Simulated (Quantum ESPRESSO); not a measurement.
# Al2Cu: valence-band photoemission, part 2 of 14

What would valence photoemission of Al2Cu look like, and what sets its shape?

Quantum ESPRESSO 7.5; DFT, PBEsol, plane waves, ultrasoft GBRV pseudopotentials, scalar-relativistic (the session's first sound run).

So far. Step 2 (The base run: self-consistent run): The run ends at a pressure of -3.58 GPa, with forces up to 0.088 eV/Å.

## Step 3: The base run: levels for the DOS

The levels for the density of states are solved on the fixed potential, without another SCF cycle.

Input file nscf.in:

```
&control
  calculation = 'nscf'
  prefix = 'pes'
  outdir = './tmp'
  pseudo_dir = './pp'
  verbosity = 'high'
/
&system
  ibrav = 0
  nat = 6
  ntyp = 2
  ecutwfc = 40.0
  ecutrho = 200.0
  occupations = 'smearing'
  nbnd = 41
  smearing = 'fd'
  degauss = 0.00367
/
&electrons
  conv_thr = 3.6e-08
  mixing_beta = 0.5
  electron_maxstep = 120
  diago_full_acc = .true.
/
ATOMIC_SPECIES
Cu 63.5460 cu_pbesol_v1.2.uspp.F.UPF
Al 26.9815 al_pbesol_v1.uspp.F.UPF
CELL_PARAMETERS angstrom
 -3.033500000 3.033500000 2.438500000
 3.033500000 -3.033500000 2.438500000
 3.033500000 3.033500000 -2.438500000
ATOMIC_POSITIONS crystal
Cu 0.250000000 0.250000000 0.000000000
Cu 0.750000000 0.750000000 0.000000000
Al 0.341900000 0.158100000 0.500000000
Al 0.841900000 0.341900000 0.183800000
Al 0.658100000 0.841900000 0.500000000
Al 0.158100000 0.658100000 0.816200000
K_POINTS automatic
14 14 14 0 0 0
```

Started as:

```sh
$ OMP_NUM_THREADS=1 mpirun -n 4 pw.x -nk 4 -in nscf.in > nscf.out
```

The log of the run:

```text
[banner, memory and clock lines left out]
Program PWSCF v.7.5 starts

          URL

     Atomic positions and unit cell read from directory:
     ./tmp/pes.save/

     Message from routine setup:
     using ibrav=0 with symmetry is DISCOURAGED, use correct ibrav instead

     G-vector sticks info

     bravais-lattice index     =            0
     lattice parameter (alat)  =       9.3251  a.u.
     unit-cell volume          =     605.7136 (a.u.)^3
     number of atoms/cell      =            6
     number of atomic types    =            2
     number of electrons       =        50.00
     number of Kohn-Sham states=           41
     kinetic-energy cutoff     =      40.0000  Ry
     charge density cutoff     =     200.0000  Ry
     Exchange-correlation= SLA  PW   PSX  PSC
                           (   1   4  10   8   0   0   0)

     celldm(1)=   9.325090  celldm(2)=   0.000000  celldm(3)=   0.000000
     celldm(4)=   0.000000  celldm(5)=   0.000000  celldm(6)=   0.000000

     crystal axes: (cart. coord. in units of alat)
               a(1) = (  -0.614738   0.614738   0.494161 )
               a(2) = (   0.614738  -0.614738   0.494161 )
               a(3) = (   0.614738   0.614738  -0.494161 )

     reciprocal axes: (cart. coord. in units 2 pi/alat)
               b(1) = (  0.000000  0.813355  1.011816 )
               b(2) = (  0.813355  0.000000  1.011816 )
               b(3) = (  0.813355  0.813355  0.000000 )

     PseudoPot. # 1 for Cu read from file:
     ./pp/cu_pbesol_v1.2.uspp.F.UPF
     Pseudo is Ultrasoft + core correction, Zval = 19.0
     Generated by new atomic code, or converted to UPF format
     Using radial grid of  867 points,  6 beta functions with:
                l(1) =   0
                l(2) =   0
                l(3) =   1
                l(4) =   1
                l(5) =   2
                l(6) =   2
     Q(r) pseudized with  8 coefficients,  rinner =    1.150   1.150   1.150
                                                       1.150   1.150

     PseudoPot. # 2 for Al read from file:
     ./pp/al_pbesol_v1.uspp.F.UPF
     Pseudo is Ultrasoft + core correction, Zval =  3.0
     Generated by new atomic code, or converted to UPF format
     Using radial grid of  893 points,  3 beta functions with:
                l(1) =   0
                l(2) =   1
                l(3) =   2
     Q(r) pseudized with  8 coefficients,  rinner =    0.900   0.900   0.900
                                                       0.900   0.900

     atomic species   valence    mass     pseudopotential
     Cu               19.00    63.54600     Cu( 1.00)
     Al                3.00    26.98150     Al( 1.00)

     16 Sym. Ops., with inversion, found ( 8 have fractional translation)

                                    s                        frac. trans.

      isym =  1     identity

 cryst.   s( 1) = (     1          0          0      )
                  (     0          1          0      )
                  (     0          0          1      )

 cart.    s( 1) = (  1.0000000  0.0000000  0.0000000 )
                  (  0.0000000  1.0000000 -0.0000000 )
                  (  0.0000000  0.0000000  1.0000000 )

      isym =  2     180 deg rotation - cart. axis [0,0,1]

 cryst.   s( 2) = (     0          1          0      )
                  (     1          0          0      )
                  (    -1         -1         -1      )

 cart.    s( 2) = ( -1.0000000 -0.0000000  0.0000000 )
                  ( -0.0000000 -1.0000000 -0.0000000 )
                  ( -0.0000000 -0.0000000  1.0000000 )

      isym =  3     180 deg rotation - cart. axis [0,1,0]

 cryst.   s( 3) = (     0          0          1      )    f =(  0.5000000 )
                  (    -1         -1         -1      )       (  0.5000000 )
                  (     1          0          0      )       (  0.0000000 )

 cart.    s( 3) = ( -1.0000000  0.0000000 -0.0000000 )    f =(  0.0000000 )
                  ( -0.0000000  1.0000000  0.0000000 )       (  0.0000000 )
                  ( -0.0000000  0.0000000 -1.0000000 )       (  0.4941611 )

      isym =  4     180 deg rotation - cart. axis [1,0,0]

 cryst.   s( 4) = (    -1         -1         -1      )    f =(  0.5000000 )
                  (     0          0          1      )       (  0.5000000 )
                  (     0          1          0      )       (  0.0000000 )

 cart.    s( 4) = (  1.0000000 -0.0000000 -0.0000000 )    f =(  0.0000000 )
                  (  0.0000000 -1.0000000  0.0000000 )       (  0.0000000 )
                  ( -0.0000000 -0.0000000 -1.0000000 )       (  0.4941611 )

      isym =  5     180 deg rotation - cart. axis [1,1,0]

 cryst.   s( 5) = (    -1          0          0      )    f =(  0.5000000 )
                  (     0         -1          0      )       (  0.5000000 )
                  (     1          1          1      )       (  0.0000000 )

 cart.    s( 5) = (  0.0000000  1.0000000 -0.0000000 )    f =(  0.0000000 )
                  (  1.0000000  0.0000000  0.0000000 )       (  0.0000000 )
                  (  0.0000000  0.0000000 -1.0000000 )       (  0.4941611 )

      isym =  6     180 deg rotation - cart. axis [1,-1,0]

 cryst.   s( 6) = (     0         -1          0      )    f =(  0.5000000 )
                  (    -1          0          0      )       (  0.5000000 )
                  (     0          0         -1      )       (  0.0000000 )

 cart.    s( 6) = ( -0.0000000 -1.0000000 -0.0000000 )    f =(  0.0000000 )
                  ( -1.0000000 -0.0000000  0.0000000 )       (  0.0000000 )
                  ( -0.0000000 -0.0000000 -1.0000000 )       (  0.4941611 )

      isym =  7      90 deg rotation - cart. axis [0,0,-1]

 cryst.   s( 7) = (     1          1          1      )
                  (     0          0         -1      )
                  (    -1          0          0      )

 cart.    s( 7) = ( -0.0000000  1.0000000  0.0000000 )
                  ( -1.0000000  0.0000000 -0.0000000 )
                  ( -0.0000000  0.0000000  1.0000000 )

      isym =  8      90 deg rotation - cart. axis [0,0,1]

 cryst.   s( 8) = (     0          0         -1      )
                  (     1          1          1      )
                  (     0         -1          0      )

 cart.    s( 8) = (  0.0000000 -1.0000000  0.0000000 )
                  (  1.0000000 -0.0000000 -0.0000000 )
                  (  0.0000000  0.0000000  1.0000000 )

      isym =  9     inversion

 cryst.   s( 9) = (    -1          0          0      )
[...]
cart.    s( 9) = ( -1.0000000 -0.0000000 -0.0000000 )
[...]
isym = 10     inv. 180 deg rotation - cart. axis [0,0,1]

 cryst.   s(10) = (     0         -1          0      )
[...]
8.8143   9.1967   9.6177  10.0708  11.4351  11.4351  11.6565  15.1978
    15.1978  15.7988  16.1356  21.7770  22.5979  22.7945  22.8890  22.8890
    23.1643

     occupation numbers
     1.0000   1.0000   1.0000   1.0000   1.0000   1.0000   1.0000   1.0000
     1.0000   1.0000   1.0000   1.0000   1.0000   1.0000   1.0000   1.0000
     1.0000   1.0000   1.0000   1.0000   1.0000   1.0000   1.0000   1.0000
     1.0000   1.0000   0.9994   0.1670   0.0000   0.0000   0.0000   0.0000
     0.0000   0.0000   0.0000   0.0000   0.0000   0.0000   0.0000   0.0000
     0.0000

          k = 0.0581 0.0581 0.0000 (  2591 PWs)   bands (ev):

  -103.3378-103.3287 -60.8824 -60.8824 -60.8758 -60.8736 -60.8736 -60.7792
    -0.7221   4.6627   4.9170   4.9184   4.9409   5.8290   5.9931   6.2854
     6.5467   6.6469   6.8500   6.8505   7.1167   8.3191   8.5131   8.6331
     8.8666   9.2848   9.7319  10.3197  11.5592  11.5958  11.7426  14.4905
    14.6204  16.5611  16.8012  21.5640  21.7807  22.2039  22.9417  22.9626
    23.2336

     occupation numbers
     1.0000   1.0000   1.0000   1.0000   1.0000   1.0000   1.0000   1.0000
     1.0000   1.0000   1.0000   1.0000   1.0000   1.0000   1.0000   1.0000
     1.0000   1.0000   1.0000   1.0000   1.0000   1.0000   1.0000   1.0000
[...]
0.0000

          k = 0.1162 0.1162 0.0000 (  2599 PWs)   bands (ev):

  -103.3378-103.3287 -60.8824 -60.8824 -60.8758 -60.8736 -60.8736 -60.7792
[...]
22.9229

     occupation numbers
[...]
0.0000

          k = 0.1743 0.1743 0.0000 (  2600 PWs)   bands (ev):

  -103.3378-103.3287 -60.8824 -60.8824 -60.8758 -60.8736 -60.8736 -60.7792
[...]
22.6594

     occupation numbers
[...]
0.0000

          k = 0.2324 0.2324 0.0000 (  2590 PWs)   bands (ev):

  -103.3378-103.3287 -60.8824 -60.8824 -60.8758 -60.8736 -60.8735 -60.7792
[...]
22.4748

     occupation numbers
[...]
0.0000

          k = 0.2905 0.2905 0.0000 (  2594 PWs)   bands (ev):

  -103.3378-103.3287 -60.8824 -60.8824 -60.8758 -60.8736 -60.8735 -60.7792
[...]
22.1178

     occupation numbers
[...]
0.0000

          k = 0.3486 0.3486 0.0000 (  2592 PWs)   bands (ev):

  -103.3378-103.3287 -60.8824 -60.8824 -60.8758 -60.8736 -60.8735 -60.7792
[...]
22.8358

     occupation numbers
[...]
0.0000

          k =-0.4067-0.4067 0.0000 (  2584 PWs)   bands (ev):

  -103.3378-103.3287 -60.8824 -60.8824 -60.8758 -60.8736 -60.8735 -60.7792
[...]
23.3409

     occupation numbers
[...]
0.0000

          k = 0.0581 0.0000 0.0723 (  2595 PWs)   bands (ev):

  -103.3377-103.3288 -60.8823 -60.8823 -60.8746 -60.8737 -60.8737 -60.7804
[...]
occupation numbers
[...]
k = 0.1162 0.0581 0.0723 (  2601 PWs)   bands (ev):

  -103.3377-103.3288 -60.8823 -60.8823 -60.8746 -60.8737 -60.8737 -60.7804
[...]
occupation numbers
[...]
k = 0.1743 0.1162 0.0723 (  2599 PWs)   bands (ev):

  -103.3377-103.3288 -60.8823 -60.8823 -60.8746 -60.8737 -60.8737 -60.7804
[...]
occupation numbers
[...]
k = 0.2324 0.1743 0.0723 (  2594 PWs)   bands (ev):

  -103.3377-103.3288 -60.8823 -60.8823 -60.8746 -60.8737 -60.8737 -60.7804
[...]
occupation numbers
[...]
k = 0.2905 0.2324 0.0723 (  2592 PWs)   bands (ev):

  -103.3377-103.3288 -60.8823 -60.8823 -60.8746 -60.8737 -60.8737 -60.7804
[...]
occupation numbers
[...]
k = 0.3486 0.2905 0.0723 (  2585 PWs)   bands (ev):

  -103.3377-103.3288 -60.8823 -60.8823 -60.8746 -60.8737 -60.8736 -60.7804
[...]
occupation numbers
[...]
k = 0.4067 0.3486 0.0723 (  2586 PWs)   bands (ev):

  -103.3377-103.3288 -60.8823 -60.8823 -60.8746 -60.8737 -60.8736 -60.7804
[...]
occupation numbers
[...]
k = 0.1162 0.0000 0.1445 (  2590 PWs)   bands (ev):

  -103.3374-103.3291 -60.8820 -60.8820 -60.8740 -60.8740 -60.8710 -60.7840
[...]
occupation numbers
[...]
k = 0.1743 0.0581 0.1445 (  2597 PWs)   bands (ev):

[...]
k = 0.0581-0.0581 0.1445 (  2593 PWs)   bands (ev):

[...]
k = 0.0581-0.1162 0.2168 (  2598 PWs)   bands (ev):

[...]
k = 0.0581-0.1743 0.2891 (  2606 PWs)   bands (ev):

[...]
k = 0.1162-0.1162 0.2891 (  2600 PWs)   bands (ev):

[...]
k = 0.0581-0.2324 0.3614 (  2601 PWs)   bands (ev):

[...]
k = 0.1162-0.1743 0.3614 (  2595 PWs)   bands (ev):

[...]
0.0000   0.0000   0.0000   0.0000 
[... cut ...]
[...]
k =-0.5229-0.3486-0.0723 (  2587 PWs)   bands (ev):

[...]
k =-0.4648-0.3486 0.0000 (  2586 PWs)   bands (ev):

[...]
k = 0.4067 0.4067 0.2891 (  2582 PWs)   bands (ev):

[...]
k =-0.0000-0.0000 0.2891 (  2605 PWs)   bands (ev):

[...]
k = 0.2905 0.2324 0.3614 (  2584 PWs)   bands (ev):

[...]
k = 0.3486 0.2905 0.3614 (  2586 PWs)   bands (ev):

[...]
k = 0.4067 0.3486 0.3614 (  2584 PWs)   bands (ev):

  -103.3352-103.3313 -60.8799 -60.8799 -60.8761 -60.8761 -60.8485 -60.8066
[...]
occupation numbers
[...]
k =-0.0000-0.0581 0.3614 (  2607 PWs)   bands (ev):

  -103.3353-103.3313 -60.8799 -60.8799 -60.8761 -60.8761 -60.8485 -60.8066
[...]
occupation numbers
[...]
k = 0.3486 0.2324 0.4336 (  2578 PWs)   bands (ev):

  -103.3343-103.3322 -60.8790 -60.8790 -60.8770 -60.8770 -60.8383 -60.8168
[...]
occupation numbers
[...]
k = 0.4067 0.2905 0.4336 (  2585 PWs)   bands (ev):

  -103.3343-103.3322 -60.8790 -60.8790 -60.8770 -60.8770 -60.8383 -60.8168
[...]
occupation numbers
[...]
0.0000

          k = 0.4648 0.3486 0.4336 (  2584 PWs)   bands (ev):

  -103.3343-103.3322 -60.8790 -60.8790 -60.8770 -60.8770 -60.8383 -60.8168
[...]
21.6806

     occupation numbers
[...]
0.0000

          k = 0.0000-0.1162 0.4336 (  2602 PWs)   bands (ev):

  -103.3343-103.3322 -60.8790 -60.8790 -60.8770 -60.8770 -60.8383 -60.8168
[...]
20.8617

     occupation numbers
[...]
0.0000

          k = 0.0581-0.0581 0.4336 (  2608 PWs)   bands (ev):

  -103.3343-103.3323 -60.8790 -60.8790 -60.8770 -60.8770 -60.8383 -60.8168
[...]
21.0067

     occupation numbers
[...]
0.0000

          k = 0.4067 0.2324 0.5059 (  2588 PWs)   bands (ev):

  -103.3333-103.3333 -60.8780 -60.8780 -60.8780 -60.8780 -60.8276 -60.8276
     2.0907   2.0907   3.6142   3.6142   5.7062   5.7062   5.8539   5.8539
     5.9018   5.9018   6.0683   6.0683   6.4486   6.4486   9.0735   9.0735
    10.3996  10.3996  12.5347  12.5347  13.8502  13.8502  14.9366  14.9366
    16.2338  16.2338  16.8671  16.8671  20.2284  20.2284  21.1184  21.1184
    21.9738

     occupation numbers
     1.0000   1.0000   1.0000   1.0000   1.0000   1.0000   1.0000   1.0000
     1.0000   1.0000   1.0000   1.0000   1.0000   1.0000   1.0000   1.0000
     1.0000   1.0000   1.0000   1.0000   1.0000   1.0000   1.0000   1.0000
     0.0003   0.0003   0.0000   0.0000   0.0000   0.0000   0.0000   0.0000
     0.0000   0.0000   0.0000   0.0000   0.0000   0.0000   0.0000
```

Wall time 86 s (4 MPI ranks of Intel Xeon Platinum 8488C (Sapphire Rapids), shared host).

Numbers from this step:

```yaml
fermi_energy: 9.991 eV
```

[end of part 2 of 14]

[Logs are printed without paths, hosts, clocks, repeated set-up lines and the standing remarks that a program may print on its own settings, such as how far it seeks lower states.]

[Hosts, paths, dates, database ids (printed as entryN), source tags and the programs' standing remarks are cut or masked in the printed files.]

[Maps of the electrostatic potential energy from the unnamed code leave out the sawtooth potential of an applied field or a dipole correction, so their vacuum need not be flat; work functions include it.]

[Peak lists hold at most the 14 tallest peaks of each spectrum; further lines can be left out.]
